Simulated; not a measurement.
## Puckered SnSe bilayer (AB) in a perpendicular field

Aim: how the puckered SnSe bilayer (AB) screens a field along its normal, and what the field does to its bands. A positive field points along +c.

Main program and level: unnamed code; plane-wave DFT, PBE-D3(BJ), built-in PAW, in the first sound run; inputs show where later runs differ.

Most raw output is cut from this account.

## (1) The structure

The cell holds 8 atoms: 4 Sn and 4 Se. Its edges and angles: a = 4.400 Å, b = 4.290 Å, c = 48.187 Å, α = 90.0°, β = 90.0°, γ = 90.0°. Regions: layer 1: puckered SnSe, 4 atoms (2 Sn and 2 Se); layer 2: puckered SnSe, 4 atoms (2 Sn and 2 Se). Vacuum lies along c.

## (2) Relaxation

The starting cell is a guess, so the in-plane lattice and the atoms are relaxed first, with the slab cut off from its images along the normal.

input.yaml

```yaml
crystal:
  lattice:
    - [4.4, 0.0, 0.0]
    - [0.0, 4.29, 0.0]
    - [0.0, 0.0, 48.1871999996]
  atoms:
    - { symbol: Sn, position: [0.06, 0.0, 0.4108974998] }
    - { symbol: Se, position: [0.44, 0.5, 0.4129727397] }
    - { symbol: Se, position: [0.94, 0.0, 0.4667961616] }
    - { symbol: Sn, position: [0.56, 0.5, 0.4688714015] }
    - { symbol: Sn, position: [0.06, 0.5, 0.5311285985] }
    - { symbol: Se, position: [0.44, 0.0, 0.5332038384] }
    - { symbol: Se, position: [0.94, 0.5, 0.5870272603] }
    - { symbol: Sn, position: [0.56, 0.0, 0.5891025002] }
  periodic: [true, true, false]
kpoints:
  mp_grid: { grid: [8, 8, 1] }
hamiltonian:
  xc: pbe
  dispersion: d3bj
scf:
  occupations: { method: fermi_dirac, width: 0.05 }
  convergence: { dr2_threshold: 1.0e-09 }
relax:
  f_tol: 0.004
  max_steps: 90
  cell: {}
output:
  write_potential: true
  write_density: true
  volumetric_format: npy
```

The run is started by

```bash
dft run input.yaml --threads 4 --pin off --max-ram 12288MiB --backend cpu --events-out ev --progress --plain --runs-dir out
```

Wall time 2.6 min (4 threads of Intel Xeon 6975P-C (Granite Rapids), shared host); peak memory 2.5 GiB.

The steps of the relaxation:

```tsv
step	energy less that of the first step (eV)	largest force component (eV/Å)	volume (Å³)
1	0.0000	0.7064	909.58
2	-0.2574	0.3858	910.52
3	-0.3069	0.0382	904.93
4	-0.2993	0.0683	902.22
5	-0.3090	0.0135	895.70
6	-0.3094	0.0099	897.69
7	-0.3095	0.0017	897.47
8*	-0.3090	0.0017	897.47
```

Relaxation steps marked * repeat the geometry before them on a plane-wave basis chosen anew for their cell, so energy and pressure can jump there. Relaxation step 4 was tried and not accepted.

Forces are held to the 4 operations that the run works with; a distortion that breaks them can't arise in this run.

```tsv
cell as run	before	after	change
a (Å)	4.400	4.392	-0.2 %
b (Å)	4.290	4.241	-1.2 %
```

The atoms that moved most (Å, along periodic axes as changes of fractional coordinates times the final cell, across vacuum about the mean position):

```tsv
atom	dx	dy	dz	length
Sn4	-0.114	0.000	0.101	0.152
Sn5	-0.114	0.000	-0.101	0.152
Se7	0.115	0.000	-0.073	0.137
Se2	0.115	0.000	0.073	0.137
Sn8	-0.123	0.000	0.038	0.129
Sn1	-0.123	0.000	-0.038	0.129
Se6	0.121	0.000	0.019	0.123
Se3	0.121	0.000	-0.019	0.123
```

The lattice constant a goes from 4.400 to 4.392 Å.

## (3) Atoms held, field 0, start network

A sawtooth potential applies the field, turning back in the middle of the vacuum. With the dipole correction the typed value is the field outside the slab. The induced dipole is small, so the SCF threshold is tight.

The cell differs from the one that the last finished run ended in (c 48.187 → 26.663 Å).

input.yaml

```yaml
crystal:
  lattice:
    - [4.3920408473, 0.0, 0.0]
    - [0.0, 4.2405261388, 0.0]
    - [0.0, 0.0, 26.6627953987]
  atoms:
    - { symbol: Sn, position: [0.0319653485, 0.0, 0.3375490028] }
    - { symbol: Se, position: [0.4662769914, 0.5, 0.3454657615] }
    - { symbol: Se, position: [0.9676376701, 0.0, 0.4392954106] }
    - { symbol: Sn, position: [0.53411999, 0.5, 0.4475310037] }
    - { symbol: Sn, position: [0.03411999, 0.5, 0.5524689963] }
    - { symbol: Se, position: [0.4676376701, 0.0, 0.5607045894] }
    - { symbol: Se, position: [0.9662769914, 0.5, 0.6545342385] }
    - { symbol: Sn, position: [0.5319653485, 0.0, 0.6624509972] }
kpoints:
  mp_grid: { grid: [10, 10, 1] }
  band_path:
    path:
      - [0, 0, 0]
      - [0.5, 0, 0]
      - [0.5, 0.5, 0]
      - [0, 0, 0]
      - [0, 0.5, 0]
      - [0.5, 0.5, 0]
    npoints: 16
hamiltonian:
  xc: pbe
  dispersion: d3bj
scf:
  occupations: { method: fermi_dirac, width: 0.02585 }
  convergence: { dr2_threshold: 1.0e-10 }
efield:
  axis: 3
  dipole_correction: true
  ramp_position: 0.97
  ramp_width: 0.06
  amplitude: 0
output:
  dos: { projected: true, e_range: [-6, 5] }
  bader: true
  write_potential: true
  write_density: true
  volumetric_format: npy
  elf: true
```

The job ended after 46 s (4 threads; peak memory 2.4 GiB).

Numbers from this step:

* gap on the k-mesh: 1.076 eV
* dipole along the normal: 5.78e-7 e·Å
* gap along the path: 0.8928 eV
* smallest direct gap along the path: 0.8928 eV
* ionisation energy, upper face: 4.405 eV
* electron affinity, upper face: 3.512 eV
* gap, the smaller of path and mesh: 0.8928 eV

Running mean over a fixed 2.5 Å (it still follows the layers) of the planar mean; the ramp of the sawtooth is left out. The electron's electrostatic potential energy less the Fermi level by z:

```tsv
z (Å)	electron's electrostatic potential energy less the Fermi level (eV)
4	3.95
5	3.95
6	3.90
7	3.14
8	0.168
9	-2.39
10	-2.09
11	-2.10
12	-2.47
13	-1.09
14	-1.42
15	-2.48
16	-2.23
17	-2.17
18	-1.95
19	1.23
20	3.63
21	3.93
22	3.95
23	3.95
```

The density of states has structure finer than the step of the table below, so its rows give means over 0.25 eV, whole bins alone (the curve runs from -6 to 2.41 eV). Peaks (eV: height): -3.790: 8.21, -3.240: 7.90, -2.170: 9.74, -1.950: 9.57, -1.040: 12.3, 0.920: 10.1, 2.350: 8.22.

Table of density of states by energy, zero at the Fermi level of the run, which the smearing sets inside the gap; means over each step:

energy (eV), density of states (states/eV a cell) and a bar:
```
    -5.75        0.7 ##
    -5.50        0.2 #
    -5.25        0.0 
    -5.00        1.3 ####
    -4.75        2.8 #########
    -4.50        3.8 #############
    -4.25        3.4 ###########
    -4.00        4.2 ##############
    -3.75        6.6 ######################
    -3.50        5.4 ##################
    -3.25        6.9 #######################
    -3.00        5.8 ###################
    -2.75        7.0 #######################
    -2.50        6.3 #####################
    -2.25        8.7 #############################
    -2.00        7.6 #########################
    -1.75        4.0 #############
    -1.50        4.7 ################
    -1.25        6.4 #####################
    -1.00        9.0 ##############################
    -0.75        2.3 ########
    -0.50        0.1 
    -0.25        0.0 
     0.00        0.0 
     0.25        0.0 
     0.50        0.1 
     0.75        2.5 ########
     1.00        5.5 ##################
     1.25        5.0 #################
     1.50        3.9 #############
     1.75        4.4 ###############
     2.00        5.7 ###################
     2.25        6.7 ######################
```

Projected DOS per atom over height of the atomic layer and energy from the Fermi level. Layers: SnSe SnSe SnSe SnSe from below.

Ten even steps from '_' (0.00 states/eV) to '@' (0.95 states/eV), each cell a mean:
```
@@####@@
##++++##
++====++
********
::----::
________
________
________
**++++**
%%%%%%%%
++++++++
@@%%%%@@
@@@@@@@@
@@%%%%@@
@@####@@
########
**####**
==++++==
--====--
........
________
..____..
```
Columns: height of the atomic layer (Å) from 9.11 to 17.6 (not evenly spaced); rows upwards: energy from the Fermi level (eV) from -5.96 to 2.41.

The electronic bands at the labelled points (eV, zero at the Fermi level of the run, which the smearing sets inside the gap):

```tsv
point	band 57	band 58	band 59	band 60	band 61	band 62	band 63	band 64
Γ	-2.11	-2.10	-0.93	-0.84	0.62	2.20	2.51	2.74
halfway	-1.46	-1.43	-0.95	-0.93	1.03	1.05	1.96	2.27
X	-1.14	-1.14	-0.66	-0.66	0.83	0.83	1.24	1.24
halfway	-2.08	-2.08	-1.55	-1.55	1.61	1.61	2.71	2.71
S	-2.11	-2.11	-2.03	-2.03	2.44	2.44	2.62	2.62
halfway	-1.70	-1.64	-0.93	-0.81	0.90	1.23	1.84	1.94
Γ	-2.11	-2.10	-0.93	-0.84	0.62	2.20	2.51	2.74
halfway	-1.44	-1.40	-1.13	-1.02	0.97	1.49	1.62	1.95
Y	-1.12	-1.03	-0.96	-0.92	0.80	0.92	0.97	0.97
halfway	-2.13	-1.81	-1.80	-1.67	1.54	1.74	2.47	2.53
S	-2.11	-2.11	-2.03	-2.03	2.44	2.44	2.62	2.62
```

ELF in the ca plane at fractional y = 0.000, with atoms of Sn and Se within 0.2 Å of it. It is the smooth field of the valence electrons, not physical close to the nuclei.

Values, 7 rows by 16 columns, each cell a mean:
```
0.00 0.00 0.00 0.00 0.02 0.32 0.76 0.38 0.22 0.52 0.52 0.67 0.29 0.07 0.09 0.05
0.00 0.00 0.00 0.00 0.00 0.08 0.44 0.49 0.30 0.34 0.71 0.67 0.14 0.49 0.56 0.21
0.00 0.00 0.00 0.00 0.00 0.00 0.04 0.12 0.09 0.08 0.36 0.26 0.22 0.78 0.73 0.45
0.00 0.00 0.00 0.00 0.00 0.00 0.01 0.05 0.07 0.03 0.06 0.05 0.32 0.66 0.46 0.53
0.00 0.00 0.00 0.00 0.00 0.01 0.12 0.23 0.19 0.10 0.28 0.22 0.21 0.72 0.67 0.46
0.00 0.00 0.00 0.00 0.01 0.14 0.53 0.36 0.24 0.34 0.73 0.71 0.15 0.49 0.59 0.19
0.00 0.00 0.00 0.00 0.02 0.35 0.73 0.25 0.09 0.51 0.59 0.73 0.30 0.10 0.14 0.04
```
Columns run along c (16.0 Å, from fractional 0.04 to 0.64 of the cell), rows up along a (4.4 Å). Atoms in or near the plane, at fractional coordinates: Sn at (0.34, 0.03), Se at (0.44, 0.97), Se at (0.56, 0.47).

Electrostatic potential energy in the ca plane at fractional y = 0.000, with atoms of Sn and Se within 0.2 Å of it. With pseudopotentials it is smooth inside the atoms' cores, unlike the true potential.

Ten even steps from '0' (-17 eV) to '9' (6 eV), each cell a mean:
```
99999999999999999984069505611440289999999999
99999999999999999987300037730110599999999999
99999999999999999998754578874114899998889987
99999999999999999999988889998778999985336885
99999999999999999999999999999999999840001573
99999999999999999999999999999999999711440362
99999999999999999999999999999999999711540364
99999999999999999999877789999999999830110586
99999999999999999998632368998889999974125888
99999999999999999986112026885336899998778999
99999999999999999983189704740000699999999999
99999999999999999973299913611440389999999999
```
Columns run along c (16.0 Å, from fractional 0.04 to 0.64 of the cell; values clipped at the 3rd and 97th percentile), rows up along a (4.4 Å). Atoms in or near the plane, at fractional coordinates: Sn at (0.34, 0.03), Se at (0.44, 0.97), Se at (0.56, 0.47).

Valence density in the ca plane at fractional y = 0.000, with atoms of Sn and Se within 0.2 Å of it. It is the smooth field of the valence electrons, not physical close to the nuclei.

Ten steps, logarithmic in the rise over the least value, from '0' (0 e/Å³) to '9' (29 e/Å³), each cell a mean:
```
00000000000000000001366531126995210000000000
00000000000000000001233311124663100000000000
00000000000000000000111100012322100000110000
00000000000000000000000000001111000012221101
00000000000000000000000000000000000123553211
00000000000000000000000000000000000136985212
00000000000000000000000000000000000136995211
00000000000000000000000000000000000124663211
00000000000000000000112110000110000012322100
00000000000000000001245321112221100001111000
00000000000000000001467631123553100000000000
00000000000000000002478742126995210000000000
```
Columns run along c (16.0 Å, from fractional 0.04 to 0.64 of the cell), rows up along a (4.4 Å). Atoms in or near the plane, at fractional coordinates: Sn at (0.34, 0.03), Se at (0.44, 0.97), Se at (0.56, 0.47).

The gap is 0.89 eV, with the valence edge 4.40 eV and the conduction edge 3.51 eV under the upper vacuum level.

## (4) Single point, field 0.1 V/Å

input.yaml: that of step 3 with these lines changed.

```diff
@@ -34,8 +34,6 @@
   dipole_correction: true
-  ramp_position: 0.97
-  ramp_width: 0.06
-  amplitude: 0
+  ramp_position: 0.9659
+  ramp_width: 0.0683
+  amplitude: 0.1
 output:
-  dos: { projected: true, e_range: [-6, 5] }
-  bader: true
   write_potential: true
@@ -43,2 +41 @@
   volumetric_format: npy
-  elf: true
```

Elapsed: 39 s, on 4 threads; peak memory 2 GiB.

The dipole is 0.113 e·Å, and the gap 0.891 eV.

## (5) Atoms held, field -0.1 V/Å

input.yaml: that of step 4 with these lines changed.

```diff
@@ -36,3 +36,3 @@
   ramp_width: 0.0683
-  amplitude: 0.1
+  amplitude: -0.1
 output:
```

Run time: 39 s. Hardware: 4 threads; peak memory 2 GiB; 2.6 min of CPU time.

The dipole is -0.113 e·Å, and the gap 0.891 eV.

## (6) Atoms held, field 0.2 V/Å

input.yaml: that of step 5 with these lines changed.

```diff
@@ -36,3 +36,3 @@
   ramp_width: 0.0683
-  amplitude: -0.1
+  amplitude: 0.2
 output:
```

Run time: 40 s. Hardware: 4 threads; peak memory 2 GiB.

The dipole is 0.225 e·Å, and the gap 0.887 eV.

## (7) Single point, field -0.2 V/Å

input.yaml: that of step 6 with these lines changed.

```diff
@@ -36,3 +36,3 @@
   ramp_width: 0.0683
-  amplitude: 0.2
+  amplitude: -0.2
 output:
```

Elapsed: 39 s, on 4 threads; peak memory 2 GiB; 2.6 min of CPU time.

The dipole is -0.225 e·Å, and the gap 0.887 eV.

## (8) Atoms held, field 0.35 V/Å

input.yaml: that of step 7 with these lines changed.

```diff
@@ -34,6 +34,8 @@
   dipole_correction: true
-  ramp_position: 0.9659
-  ramp_width: 0.0683
-  amplitude: -0.2
+  ramp_position: 0.9439
+  ramp_width: 0.1122
+  amplitude: 0.35
 output:
+  dos: { projected: true, e_range: [-6, 5] }
+  bader: true
   write_potential: true
@@ -41 +43,2 @@
   volumetric_format: npy
+  elf: true
```

Elapsed: 51 s, on 4 threads; peak memory 2.4 GiB.

The dipole is 0.394 e·Å, and the gap 0.876 eV.

## (9) Response, atoms held

This step: plane-wave DFT, PBE-D3(BJ), built-in PAW; response to a field along the normal, atoms held.

The dipoles give the slope, and the difference of two potentials shows where the field is screened.

This step gave:

```yaml
equivalent_conductor_thickness_p_eps_0ae: 10.94 Å
distance_between_the_outer_atoms: 8.663 Å
```

Table of dipole of the cell by applied field:

```tsv
applied field (V/Å)	dipole of the cell (e·Å)
-0.200	-0.225
-0.100	-0.113
0.000	5.8e-7
0.100	0.113
0.200	0.225
0.350	0.394
```

Local field over the applied field, running mean. From the potentials at -0.1 and 0.1 V/Å; running mean over 2.5 Å. Table of local field over applied field by z:

```tsv
z (Å)	local field over applied field
5	0.993
6	0.947
7	0.735
8	0.367
9	0.0982
10	0.0441
11	0.0392
12	0.0621
13	0.0899
14	0.0883
15	0.0434
16	0.0488
17	0.0391
18	0.171
19	0.489
20	0.835
21	0.972
22	0.996
```

Electrons, planar mean, per unit field. The induced electron density by z:

z (Å), induced electron density (e/Å³ per V/Å) and a bar from the least value:
```
      4.5    0.00001 ##############
      5.0    0.00003 ##############
      5.5    0.00009 ###############
      6.0    0.00026 ###############
      6.5    0.00067 #################
      7.0    0.00158 #####################
      7.5    0.00309 ###########################
      8.0    0.00388 ##############################
      8.5    0.00149 ####################
      9.0   -0.00048 ############
      9.5   -0.00043 #############
     10.0    0.00057 #################
     10.5   -0.00014 ##############
     11.0   -0.00050 ############
     11.5    0.00070 #################
     12.0    0.00029 ################
     12.5   -0.00114 ##########
     13.0   -0.00114 ##########
     13.5    0.00063 #################
     14.0    0.00143 ####################
     14.5    0.00014 ###############
     15.0   -0.00078 ###########
     15.5    0.00017 ###############
     16.0    0.00039 ################
     16.5   -0.00042 #############
     17.0   -0.00005 ##############
     17.5    0.00068 #################
     18.0   -0.00059 ############
     18.5   -0.00342 #
     19.0   -0.00356 
     19.5   -0.00203 ######
     20.0   -0.00089 ###########
     20.5   -0.00036 #############
     21.0   -0.00013 ##############
     21.5   -0.00005 ##############
     22.0   -0.00002 ##############
     22.5   -0.00001 ##############
```

The smaller of the gaps on the path and on the k-mesh, counted as 0 under 0.03 eV. Gap against applied field:

```tsv
applied field (V/Å)	gap (eV)
-0.200	0.887
-0.100	0.891
0.000	0.893
0.100	0.891
0.200	0.887
0.350	0.876
```

By hand: between -0.1 and 0.1 V/Å the dipole changes by 0.2253 e·Å, a slope of 1.126 e·Å²/V. A perfect conductor of thickness t has p = ε₀AEt, so t = 180.95 × 1.126 / 18.625 = 10.94 Å (e/ε₀ = 180.95 V·Å, A in Å²).

The induced dipole is that of a conductor 10.94 Å thick.

## (10) Relaxing in the field, field 0.1 V/Å

This step: plane-wave DFT, PBE-D3(BJ), built-in PAW.

Now the atoms may follow the field. A weak field makes forces of meV/Å to tens of meV/Å, so the force tolerance is set well below the usual one.

input.yaml, the sections that differ from step 8:

```yaml
kpoints:
  mp_grid: { grid: [8, 8, 1] }
efield:
  axis: 3
  dipole_correction: true
  ramp_position: 0.9659
  ramp_width: 0.0683
  amplitude: 0.1
relax:
  f_tol: 0.001
  max_steps: 60
output:
  write_potential: true
  write_density: true
  volumetric_format: npy
# crystal, hamiltonian, scf: as in step 8
```

It took 53 s on 4 threads; peak memory 1.5 GiB; 3.4 min of CPU time.

Relaxation path:

```tsv
step	energy less that of the first step (eV)	largest force component (eV/Å)
1	0.0000	0.0245
2	-0.0001	0.0230
3	-0.0001	0.0076
4	-0.0002	0.0095
5	-0.0002	0.0010
6	-0.0002	0.0009
```

Forces are held to the 2 operations that the run works with; a distortion that breaks them can't arise in this run.

Final coordinates:

```xyz
8
Lattice="4.3920 0.0000 0.0000 0.0000 4.2405 0.0000 0.0000 0.0000 26.6628" Properties=species:S:1:pos:R:3
Sn    0.1440    0.0000    9.0023
Se    2.0511    2.1203    9.2077
Se    4.2544    0.0000   11.7117
Sn    2.3496    2.1203   11.9331
Sn    0.1452    2.1203   14.7336
Se    2.0498    0.0000   14.9474
Se    4.2412    2.1203   17.4513
Sn    2.3328    0.0000   17.6640
```

Numbers from this step:

* dipole along the normal: 0.1162 e·Å

The relaxation took 6 steps and lowered the energy by 1.8e-4 eV; the largest force on the free atoms ends at 8.5e-4 eV/Å.

The dipole is 0.116 e·Å, and the gap on the mesh 0.899 eV.

## (11) Relaxing in the field, field -0.1 V/Å

The opposite sign, again from the field-free geometry; the difference of the two cancels what relaxes without a field.

input.yaml: that of step 10 with these lines changed.

```diff
@@ -27,3 +27,3 @@
   ramp_width: 0.0683
-  amplitude: 0.1
+  amplitude: -0.1
 relax:
```

It took 57 s on 4 threads; peak memory 1.5 GiB.

The steps of the relaxation:

```tsv
step	energy less that of the first step (eV)	largest force component (eV/Å)
1	0.0000	0.0245
2	-0.0001	0.0230
3	-0.0001	0.0076
4	-0.0002	0.0094
5	-0.0002	0.0010
6	-0.0002	0.0009
```

The run keeps the 2 symmetry operations that it works with, so distortions that break them were not tested.

The relaxed structure:

```xyz
8
Lattice="4.3920 0.0000 0.0000 0.0000 4.2405 0.0000 0.0000 0.0000 26.6628" Properties=species:S:1:pos:R:3
Sn    0.1368    0.0000    8.9988
Se    2.0451    2.1203    9.2115
Se    4.2458    0.0000   11.7154
Sn    2.3412    2.1203   11.9292
Sn    0.1536    2.1203   14.7297
Se    2.0584    0.0000   14.9511
Se    4.2471    2.1203   17.4551
Sn    2.3401    0.0000   17.6605
```

Numbers from this step:

* dipole along the normal: -0.1162 e·Å

The relaxation took 6 steps and lowered the energy by 1.8e-4 eV; the largest force on the free atoms ends at 8.5e-4 eV/Å.

The dipole is -0.116 e·Å, and the gap on the mesh 0.899 eV.

[end of part 1 of 2]

[Logs are printed without paths, hosts, clocks, repeated set-up lines and the standing remarks that a program may print on its own settings, such as how far it seeks lower states.]

[Hosts, paths, dates, database ids (printed as entryN), source tags and the programs' standing remarks are cut or masked in the printed files.]

[Maps of the electrostatic potential energy from the program leave out the sawtooth potential of an applied field or a dipole correction, so their vacuum need not be flat; planar profiles and work functions include it.]

[The density of states shown here was stored with 400 of the rows of the run's finer table, so its peaks can read low, often by over a quarter, or be missed, and its means over a window can be off by a tenth or more.]
